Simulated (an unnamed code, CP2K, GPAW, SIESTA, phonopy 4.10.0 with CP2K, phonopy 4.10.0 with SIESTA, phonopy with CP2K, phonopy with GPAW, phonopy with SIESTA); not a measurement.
# WS2 (P-6m2): zone-centre modes from displaced atoms, part 3 of 3

Is this structure of WS2 (P-6m2) stable at the zone centre, and do the programs agree?

unnamed code; DFT LDA, scalar-relativistic, plane waves, PAW (first level; the others are named where they enter).

So far, highest optical zone-centre mode (no LO-TO term) (cm⁻¹): step 5 (reference phonons by linear response, LDA) 443; step 8 (from forces to phonons, GPAW LDA) 442; step 12 (force constants by phonopy, SIESTA LDA DZP) 444.

## Step 14: Relaxing the atoms, SIESTA LDA TZP

The cell is kept, and the atoms are brought to rest at this level, so that the force constants belong to its own geometry. Strictly confined atomic orbitals (TZP) keep the basis small; forces then carry an error of the basis and a ripple from the real-space grid.

This step: DFT LDA, numerical atomic orbitals (TZP), PseudoDojo norm-conserving pseudopotentials converted to PSML (SIESTA 5.4.2).

The input, relax.py:

```python
import os
import numpy as np
from ase.io import read, write
from ase.units import Rydberg
from ase.calculators.siesta import Siesta
from ase.calculators.siesta.parameters import Species
from ase.constraints import FixSymmetry
from ase.optimize import BFGS

def calculator(label):
    return Siesta(label='siesta', directory=label, command='mpirun -n 2 siesta < PREFIX.fdf > PREFIX.out', xc='PW92', basis_set='TZP',
                  energy_shift=0.02 * Rydberg, mesh_cutoff=300 * Rydberg, spin='non-polarized', pseudo_path=os.path.abspath('pseudo'), symlink_pseudos=True,
                  species=[Species(symbol=e, basis_set='TZP', pseudopotential=e + '.psml') for e in ['W', 'S']],
                  fdf_arguments={'kgrid.MonkhorstPack': ['9 0 0 0.0', '0 9 0 0.0', '0 0 1 0.0'], 'SCF.DM.Tolerance': 1e-6, 'MaxSCFIterations': 200, 'SCF.MustConverge': True,
                                 'ElectronicTemperature': '0.01 eV', 'SCF.Mixer.Weight': 0.2, 'SCF.Mixer.History': 8, 'Diag.ParallelOverK': True})

atoms = read('POSCAR')
atoms.set_constraint(FixSymmetry(atoms, symprec=1e-3))
atoms.calc = calculator('relax')
opt = BFGS(atoms, trajectory='relax.traj')
if not opt.run(fmax=0.002, steps=80):
    raise RuntimeError('relaxation not converged')
print('cell', atoms.cell.cellpar().round(4), 'volume per atom', round(atoms.get_volume() / len(atoms), 4))
```

The input, POSCAR:

```
W  S 
 1.0000000000000000
     3.1253123719531559    0.0000000000288669    0.0000000000000000
    -1.5626561860015773    2.7065999088588000    0.0000000000000000
     0.0000000000000000    0.0000000000000000   30.0000000000000000
 W   S  
   1   2
Direct
  0.3333333333333333  0.6666666666666666  0.3333333333333333
  0.6666666666666666  0.3333333333333333  0.3853525477994080
  0.6666666666666666  0.3333333333333333  0.2813141188672585
```

Command:

```sh
> python relax.py
```

What it wrote:

```text
[clock times left out]
Step          Energy          fmax
BFGS:    0    -2667.709979        0.038709
BFGS:    1    -2667.710015        0.026720
BFGS:    2    -2667.710047        0.000194
cell [  3.1253   3.1253  30.      90.      90.     120.    ] volume per atom 84.5897
```

No atom moved by 0.005 Å in the relaxation.

The free energy falls by 0.0 meV an atom, and the optimiser's largest gradient ends at 1.9e-4 eV/Å.

## Step 15: Displaced cells, SIESTA LDA TZP

In this tall cell the chosen directions point almost along c, so the in-plane shifts are only some thousandths of an Å and the in-plane and shear modes carry more noise.

The input, forces.py:

```python
import os
import numpy as np
from ase.io import read, write
from ase.units import Rydberg
from ase.calculators.siesta import Siesta
from ase.calculators.siesta.parameters import Species
from glob import glob

def calculator(label):
    return Siesta(label='siesta', directory=label, command='mpirun -n 2 siesta < PREFIX.fdf > PREFIX.out', xc='PW92', basis_set='TZP',
                  energy_shift=0.02 * Rydberg, mesh_cutoff=300 * Rydberg, spin='non-polarized', pseudo_path=os.path.abspath('pseudo'), symlink_pseudos=True,
                  species=[Species(symbol=e, basis_set='TZP', pseudopotential=e + '.psml') for e in ['W', 'S']],
                  fdf_arguments={'kgrid.MonkhorstPack': ['9 0 0 0.0', '0 9 0 0.0', '0 0 1 0.0'], 'SCF.DM.Tolerance': 1e-6, 'MaxSCFIterations': 200, 'SCF.MustConverge': True,
                                 'ElectronicTemperature': '0.01 eV', 'SCF.Mixer.Weight': 0.2, 'SCF.Mixer.History': 8, 'Diag.ParallelOverK': True})

forces = []
for name in sorted(glob('POSCAR-*')):
    atoms = read(name, format='vasp')
    atoms.calc = calculator(name.replace('POSCAR', 'disp'))
    forces.append(atoms.get_forces())
    print(name, 'energy', round(atoms.get_potential_energy(), 6), 'eV  largest force', round(float(abs(forces[-1]).max()), 5), 'eV/A', flush=True)
np.save('forces.npy', np.array(forces))
```

The input, POSCAR:

```
W  S 
 1.0000000000000000
     3.1253123808536141    0.0000000000000000    0.0000000000000000
    -1.5626561904268070    2.7065999165812560    0.0000000000000000
     0.0000000000000000    0.0000000000000000   30.0000000000000000
 W   S  
   1   2
Direct
  0.3333333333333332  0.6666666666666666  0.3333333333333333
  0.6666666666666666  0.3333333333333333  0.3854120833333333
  0.6666666666666666  0.3333333333333333  0.2812545833333333
```

The input, displace.py:

```python
import phonopy
from phonopy.interface.calculator import read_crystal_structure, write_supercells_with_displacements

cell, info = read_crystal_structure('POSCAR', interface_mode='vasp')
ph = phonopy.Phonopy(cell, supercell_matrix=[1, 1, 1], primitive_matrix='P')
ph.generate_displacements(distance=0.03)
write_supercells_with_displacements('vasp', ph.supercell, ph.supercells_with_displacements)
ph.save('phonopy_disp.yaml')
print(len(ph.supercells_with_displacements), 'displaced supercells of', len(ph.supercell), 'atoms')
```

Command:

```sh
> python displace.py
> python forces.py
```

What it wrote:

```text
POSCAR-001 energy -2667.694702 eV  largest force 1.02768 eV/A
POSCAR-002 energy -2667.701342 eV  largest force 0.55993 eV/A
POSCAR-003 energy -2667.701111 eV  largest force 0.6058 eV/A
```

The largest force components lie between 0.56 and 1.0 eV/Å.

## Step 16: Force constants by phonopy, SIESTA LDA TZP

The input, phonons.py:

```python
import numpy as np
import phonopy

ph = phonopy.load('phonopy_disp.yaml', produce_fc=False, is_nac=False)
f = np.load('forces.npy')
ph.forces = f - f.mean(axis=1, keepdims=True)
ph.produce_force_constants()
ph.symmetrize_force_constants()
ph.run_qpoints([[0, 0, 0]])
print('THz', np.round(ph.qpoints.frequencies[0], 3))
ph.set_irreps([0, 0, 0], degeneracy_tolerance=0.05)
ph.show_irreps()
```

Command:

```sh
> python phonons.py
```

What it wrote:

```text
THz [-0.     0.     0.     9.172  9.172 10.958 10.958 12.858 13.293]

-------------------------------
  Irreducible representations
-------------------------------
q-point: [0. 0. 0.]
Point group: -6m2
Point group at q-point: -6m2

Original rotation matrices:

     1         2         3         4         5         6
 --------  --------  --------  --------  --------  --------
  1  0  0  -1  1  0   0 -1  0   1  0  0  -1  1  0   0 -1  0
  0  1  0  -1  0  0   1 -1  0   0  1  0  -1  0  0   1 -1  0
  0  0  1   0  0 -1   0  0  1   0  0 -1   0  0  1   0  0 -1

     7         8         9        10        11        12
 --------  --------  --------  --------  --------  --------
[...]
Transformation matrix:

 1.000  0.000  0.000
 0.000  1.000  0.000
 0.000  0.000  1.000

Rotation matrices after transformation matrix:

     E        S3        C3        sgh       C3        S3
 --------  --------  --------  --------  --------  --------
[...]
C'2       sgv       C'2       sgv       C'2       sgv
 --------  --------  --------  --------  --------  --------
[...]
-1  0  0   1 -1  0   0  1  0  -1  0  0   1 -1  0   0  1  0
  0  0 -1   0  0  1   0  0 -1   0  0  1   0  0 -1   0  0  1

Character table:

  1 (  -0.000): Not found. Try adjusting tolerance value in IRREPS.
    ( 3,   0.0) ( 2, 180.0) ( 0,   0.0) ( 1,   0.0) ( 0,   0.0) ( 2, 180.0)
    ( 1, 180.0) ( 1,   0.0) ( 1, 180.0) ( 1,   0.0) ( 1, 180.0) ( 1,   0.0)

  4 (   9.172): E''
    ( 2,   0.0) ( 1,   0.0) ( 1, 180.0) ( 2, 180.0) ( 1, 180.0) ( 1,   0.0)
[...]
6 (  10.958): E'
[...]
8 (  12.858): A1'
[...]
9 (  13.293): A2''
    ( 1,   0.0) ( 1, 180.0) ( 1,   0.0) ( 1, 180.0) ( 1,   0.0) ( 1, 180.0)
    ( 1, 180.0) ( 1,   0.0) ( 1, 180.0) ( 1,   0.0) ( 1, 180.0) ( 1,   0.0)
```

Numbers from this step:

* highest optical zone-centre mode (no LO-TO term): 443.4 cm⁻¹
* lowest optical zone-centre mode: 306.0 cm⁻¹

No LO-TO term; unit eigenvectors of the mass-weighted matrix. The modes at Γ (shares of kinetic energy by element, %):

```
mode  frequency (cm⁻¹)  W %  S %
   1               0.0   74   26
   2               0.0   74   26
   3               0.0   74   26
   4             306.0    0  100
   5             306.0    0  100
   6             365.5   26   74
   7             365.5   26   74
   8             428.9    0  100
   9             443.4   26   74
```

The highest optical mode goes from 442.8 cm⁻¹ in the first level to 443.4 cm⁻¹ in the same cell.

## Step 17: The two compared: unnamed-code LDA and SIESTA LDA TZP

Modes are paired by rank here, not by symmetry.

The SIESTA run has an energy shift of 0.02 Ry.

Worked out from the results:

| Quantity | Value |
| --- | --- |
| root-mean-square difference | 5.65 cm⁻¹ |
| largest difference | 7.66 cm⁻¹ |

Mode numbers are those of the first run; the acoustic modes at Γ are left out. Frequencies side by side, by row:

```
q (reciprocal lattice)  mode  unnamed LDA (cm⁻¹)  SIESTA LDA TZP (cm⁻¹)
                 0 0 0     4              299.4                    306
                 0 0 0     5              299.4                    306
                 0 0 0     6              360.7                  365.5
                 0 0 0     7              360.7                  365.5
                 0 0 0     8              421.2                  428.9
                 0 0 0     9              442.8                  443.4
```

The largest difference on the solved modes is 7.7 cm⁻¹, 1.7 % of the first level's highest frequency, between 421 and 429 cm⁻¹ as paired by rank.

## Step 18: Atoms to rest in the given cell, CP2K GFN1-xTB

The cell is kept, and the atoms are brought to rest at this level, so that the force constants belong to its own geometry. Extended tight binding keeps a minimal basis and fitted matrix elements, to save cost against DFT; its parameters were fitted to molecules.

This step: GFN1-xTB tight binding, periodic (CP2K 2026.2).

The input, relax.py:

```python
import os
import numpy as np
from ase.io import read, write
from ase.calculators.cp2k import CP2K
from ase.constraints import FixSymmetry
from ase.optimize import BFGS

INP = '''&FORCE_EVAL
 &DFT
  &QS
   METHOD xTB
   EPS_DEFAULT 1E-12
   &XTB
    GFN_TYPE 1
    DO_EWALD T
    CHECK_ATOMIC_CHARGES F
   &END
  &END
  &POISSON
   &EWALD
    EWALD_TYPE SPME
    ALPHA 1.0
    GMAX 75
   &END
  &END
  &KPOINTS
   SCHEME MONKHORST-PACK 9 9 1
   GAMMA_CENTERED T
  &END
  &SCF
   EPS_SCF 1E-6
   SCF_GUESS ATOMIC
   ADDED_MOS 8
   &DIAGONALIZATION
   &END
   &MIXING
    METHOD BROYDEN_MIXING
    ALPHA 0.2
    NBUFFER 10
   &END
   &SMEAR
    METHOD FERMI_DIRAC
    ELECTRONIC_TEMPERATURE 300
   &END
  &END
 &END
&END'''

def calculator(label):
    return CP2K(command='mpirun -n 2 cp2k.psmp -s', label=label, xc=None, basis_set=None, basis_set_file=None, potential_file=None,
                pseudo_potential=None, cutoff=None, max_scf=200, poisson_solver=None, stress_tensor=False, print_level='MEDIUM', inp=INP)

atoms = read('POSCAR')
atoms.set_constraint(FixSymmetry(atoms, symprec=1e-3))
atoms.calc = calculator('relax')
opt = BFGS(atoms, trajectory='relax.traj')
if not opt.run(fmax=0.002, steps=80):
    raise RuntimeError('relaxation not converged')
print('cell', atoms.cell.cellpar().round(4), 'volume per atom', round(atoms.get_volume() / len(atoms), 4))
```

The input, POSCAR:

```
W  S 
 1.0000000000000000
     3.1253123719531559    0.0000000000288669    0.0000000000000000
    -1.5626561860015773    2.7065999088588000    0.0000000000000000
     0.0000000000000000    0.0000000000000000   30.0000000000000000
 W   S  
   1   2
Direct
  0.3333333333333333  0.6666666666666666  0.3333333333333333
  0.6666666666666666  0.3333333333333333  0.3853525477994080
  0.6666666666666666  0.3333333333333333  0.2813141188672585
```

Command:

```sh
> python relax.py
```

What it wrote:

```text
[clock times left out]
Step          Energy          fmax
BFGS:    0     -267.315762        0.404256
BFGS:    1     -267.319788        0.286434
BFGS:    2     -267.324046        0.008597
BFGS:    3     -267.323939        0.001207
cell [  3.1253   3.1253  30.      90.      90.     120.    ] volume per atom 84.5897
```

The steps of the relaxation:

```
step  energy less that of the first step (eV)  largest force (eV/Å)
   1                                   0.0000                0.4043
   2                                  -0.0040                0.2864
   3                                  -0.0083                0.0086
   4                                  -0.0082                0.0012
```

The atoms that moved most (Å):

```
atom     dx     dy      dz  length
  S3  0.000  0.000  -0.020   0.020
  S2  0.000  0.000   0.020   0.020
```

Final coordinates:

```
W S
1.0
     3.12531    0.00000    0.00000
    -1.56266    2.70660    0.00000
     0.00000    0.00000   30.00000
W S
1 2
Direct
  0.33333 0.66667 0.33333
  0.66667 0.33333 0.38603
  0.66667 0.33333 0.28064
```

The free energy falls by 2.7 meV an atom, and the optimiser's largest gradient ends at 0.001 eV/Å.

## Step 19: Displaced cells, CP2K GFN1-xTB

In this tall cell the chosen directions point almost along c, so the in-plane shifts are only some thousandths of an Å and the in-plane and shear modes carry more noise.

The input, forces.py:

```python
import os
import numpy as np
from ase.io import read, write
from ase.calculators.cp2k import CP2K
from glob import glob

INP = '''&FORCE_EVAL
 &DFT
  &QS
   METHOD xTB
   EPS_DEFAULT 1E-12
   &XTB
    GFN_TYPE 1
    DO_EWALD T
    CHECK_ATOMIC_CHARGES F
   &END
  &END
  &POISSON
   &EWALD
    EWALD_TYPE SPME
    ALPHA 1.0
    GMAX 75
   &END
  &END
  &KPOINTS
   SCHEME MONKHORST-PACK 9 9 1
   GAMMA_CENTERED T
  &END
  &SCF
   EPS_SCF 1E-6
   SCF_GUESS ATOMIC
   ADDED_MOS 8
   &DIAGONALIZATION
   &END
   &MIXING
    METHOD BROYDEN_MIXING
    ALPHA 0.2
    NBUFFER 10
   &END
   &SMEAR
    METHOD FERMI_DIRAC
    ELECTRONIC_TEMPERATURE 300
   &END
  &END
 &END
&END'''

def calculator(label):
    return CP2K(command='mpirun -n 2 cp2k.psmp -s', label=label, xc=None, basis_set=None, basis_set_file=None, potential_file=None,
                pseudo_potential=None, cutoff=None, max_scf=200, poisson_solver=None, stress_tensor=False, print_level='MEDIUM', inp=INP)

forces = []
for name in sorted(glob('POSCAR-*')):
    atoms = read(name, format='vasp')
    atoms.calc = calculator(name.replace('POSCAR', 'disp'))
    forces.append(atoms.get_forces())
    print(name, 'energy', round(atoms.get_potential_energy(), 6), 'eV  largest force', round(float(abs(forces[-1]).max()), 5), 'eV/A', flush=True)
    atoms.calc.close()
np.save('forces.npy', np.array(forces))
```

The input, POSCAR:

```
W  S 
 1.0000000000000000
     3.1253123808536141    0.0000000000000000    0.0000000000000000
    -1.5626561904268070    2.7065999165812560    0.0000000000000000
     0.0000000000000000    0.0000000000000000   30.0000000000000000
 W   S  
   1   2
Direct
  0.3333333333333332  0.6666666666666666  0.3333333333333333
  0.6666666666666666  0.3333333333333333  0.3860275333333333
  0.6666666666666666  0.3333333333333333  0.2806391333333333
```

displace.py is that of step 15.

Command:

```sh
> python displace.py
> python forces.py
```

What it wrote:

```text
POSCAR-001 energy -267.306761 eV  largest force 1.1433 eV/A
POSCAR-002 energy -267.315637 eV  largest force 0.54584 eV/A
POSCAR-003 energy -267.315021 eV  largest force 0.60099 eV/A
```

The largest force components lie between 0.55 and 1.1 eV/Å.

## Step 20: From forces to phonons, CP2K GFN1-xTB

phonons.py is that of step 16.

Command:

```sh
> python phonons.py
```

What it wrote:

```text
THz [-0.     0.     0.     9.462  9.462 11.282 11.282 12.108 14.035]

-------------------------------
  Irreducible representations
-------------------------------
q-point: [0. 0. 0.]
Point group: -6m2
Point group at q-point: -6m2

Original rotation matrices:

     1         2         3         4         5         6
 --------  --------  --------  --------  --------  --------
  1  0  0  -1  1  0   0 -1  0   1  0  0  -1  1  0   0 -1  0
  0  1  0  -1  0  0   1 -1  0   0  1  0  -1  0  0   1 -1  0
  0  0  1   0  0 -1   0  0  1   0  0 -1   0  0  1   0  0 -1

     7         8         9        10        11        12
 --------  --------  --------  --------  --------  --------
[...]
Transformation matrix:

 1.000  0.000  0.000
 0.000  1.000  0.000
 0.000  0.000  1.000

Rotation matrices after transformation matrix:

     E        S3        C3        sgh       C3        S3
 --------  --------  --------  --------  --------  --------
[...]
C'2       sgv       C'2       sgv       C'2       sgv
 --------  --------  --------  --------  --------  --------
[...]
-1  0  0   1 -1  0   0  1  0  -1  0  0   1 -1  0   0  1  0
  0  0 -1   0  0  1   0  0 -1   0  0  1   0  0 -1   0  0  1

Character table:

  1 (  -0.000): Not found. Try adjusting tolerance value in IRREPS.
    ( 3,   0.0) ( 2, 180.0) ( 0,   0.0) ( 1,   0.0) ( 0,   0.0) ( 2, 180.0)
    ( 1, 180.0) ( 1,   0.0) ( 1, 180.0) ( 1,   0.0) ( 1, 180.0) ( 1,   0.0)

  4 (   9.462): E''
    ( 2,   0.0) ( 1,   0.0) ( 1, 180.0) ( 2, 180.0) ( 1, 180.0) ( 1,   0.0)
[...]
6 (  11.282): E'
[...]
8 (  12.108): A1'
[...]
9 (  14.035): A2''
    ( 1,   0.0) ( 1, 180.0) ( 1,   0.0) ( 1, 180.0) ( 1,   0.0) ( 1, 180.0)
    ( 1, 180.0) ( 1,   0.0) ( 1, 180.0) ( 1,   0.0) ( 1, 180.0) ( 1,   0.0)
```

Worked out from the results:

```yaml
highest_optical_zone_centre_mode_no_lo_to_term: 468.1 cm⁻¹
lowest_optical_zone_centre_mode: 315.6 cm⁻¹
```

No LO-TO term; unit eigenvectors of the mass-weighted matrix. The modes at Γ (shares of kinetic energy by element, %):

```
mode  frequency (cm⁻¹)  W %  S %
   1               0.0   74   26
   2               0.0   74   26
   3               0.0   74   26
   4             315.6    0  100
   5             315.6    0  100
   6             376.3   26   74
   7             376.3   26   74
   8             403.9    0  100
   9             468.2   26   74
```

The highest optical mode goes from 443 cm⁻¹ in the first level to 468 cm⁻¹ in the same cell, which was relaxed with LDA and not with GFN1-xTB.

## Step 21: Side by side: unnamed-code LDA and CP2K GFN1-xTB

Modes are paired by rank here, not by symmetry.

Worked out from the results:

```yaml
root_mean_square_difference: 18.06 cm⁻¹
largest_difference: 25.38 cm⁻¹
```

Mode numbers are those of the first run; the acoustic modes at Γ are left out. Frequencies side by side, by row:

```
q (reciprocal lattice)  mode  unnamed LDA (cm⁻¹)  CP2K GFN1-xTB (cm⁻¹)
                 0 0 0     4              299.4                 315.6
                 0 0 0     5              299.4                 315.6
                 0 0 0     6              360.7                 376.3
                 0 0 0     7              360.7                 376.3
                 0 0 0     8              421.2                 403.9
                 0 0 0     9              442.8                 468.1
```

The largest difference on the solved modes is 25.4 cm⁻¹, 5.7 % of the first level's highest frequency, between 443 and 468 cm⁻¹ as paired by rank.

## Step 22: All levels side by side

Results are set side by side.

Optical modes at the zone centre, no LO-TO term. Levels:

```
         level  volume (Å³/atom)  highest (cm⁻¹)  median (cm⁻¹)  lowest optical (cm⁻¹)  imaginary modes  CPU time (s)
   unnamed LDA             84.59           442.8          360.7                  299.4                0           146
  GPAW LDA 600             84.59             442          360.4                  298.9                0             -
SIESTA LDA DZP             84.59           444.1          360.1                  296.8                0             -
SIESTA LDA TZP             84.59           443.4          365.5                    306                0             -
 CP2K GFN1-xTB             84.59           468.1          376.3                  315.6                0             -
```

The highest mode spans 442.0 to 468.1 cm⁻¹ over the rows.

## Step 23: Outcome

```json
{
  "space group after relaxation": "P-6m2",
  "area per atom": "2.82 Å²",
  "gap on the k-mesh": "1.99 eV",
  "highest and lowest optical mode, unnamed-code LDA": "443 and 299 cm⁻¹",
  "highest and lowest optical mode, GPAW LDA 600": "442 and 299 cm⁻¹",
  "highest and lowest optical mode, SIESTA LDA DZP": "444 and 297 cm⁻¹",
  "highest and lowest optical mode, SIESTA LDA TZP": "443 and 306 cm⁻¹",
  "highest and lowest optical mode, CP2K GFN1-xTB": "468 and 316 cm⁻¹",
  "highest optical zone-centre mode (no LO-TO term) (first level)": "442.8 cm⁻¹"
}
```

What this shows: With unnamed-code LDA the optical modes of WS2 at the zone centre run from 299 to 443 cm⁻¹, so it is stable at Γ. In the first level's cell, GPAW LDA 600 misses unnamed-code LDA by 0.11 %, and CP2K GFN1-xTB, the farthest, misses it by 4.1 % of its highest frequency (root mean square). Of the further levels GPAW LDA 600 and SIESTA LDA DZP stand closest, 0.37 % apart by the same measure. Where modes are paired by rank, a crossing of modes can hide larger changes than these shares show. No row of the table has an imaginary mode at the zone centre; other wavevectors were not solved. Fitted and semiempirical models are trusted only near the systems that they were fitted to. These are harmonic frequencies at zero temperature: anharmonic shifts and linewidths and thermal expansion are left out. Spin-orbit coupling is left out, which can matter for the heavy elements here. The sheet is repeated along c with vacuum between and no cut of the Coulomb interaction. The sheet was typed on a prototype.

[Host names and launcher messages were left out of these logs when they were recorded.]

[Logs are printed without paths, hosts, clocks, repeated set-up lines and the standing remarks that a program may print on its own settings, such as how far it seeks lower states.]

[Hosts, paths, dates, database ids (printed as entryN), source tags and the programs' standing remarks are cut or masked in the printed files.]
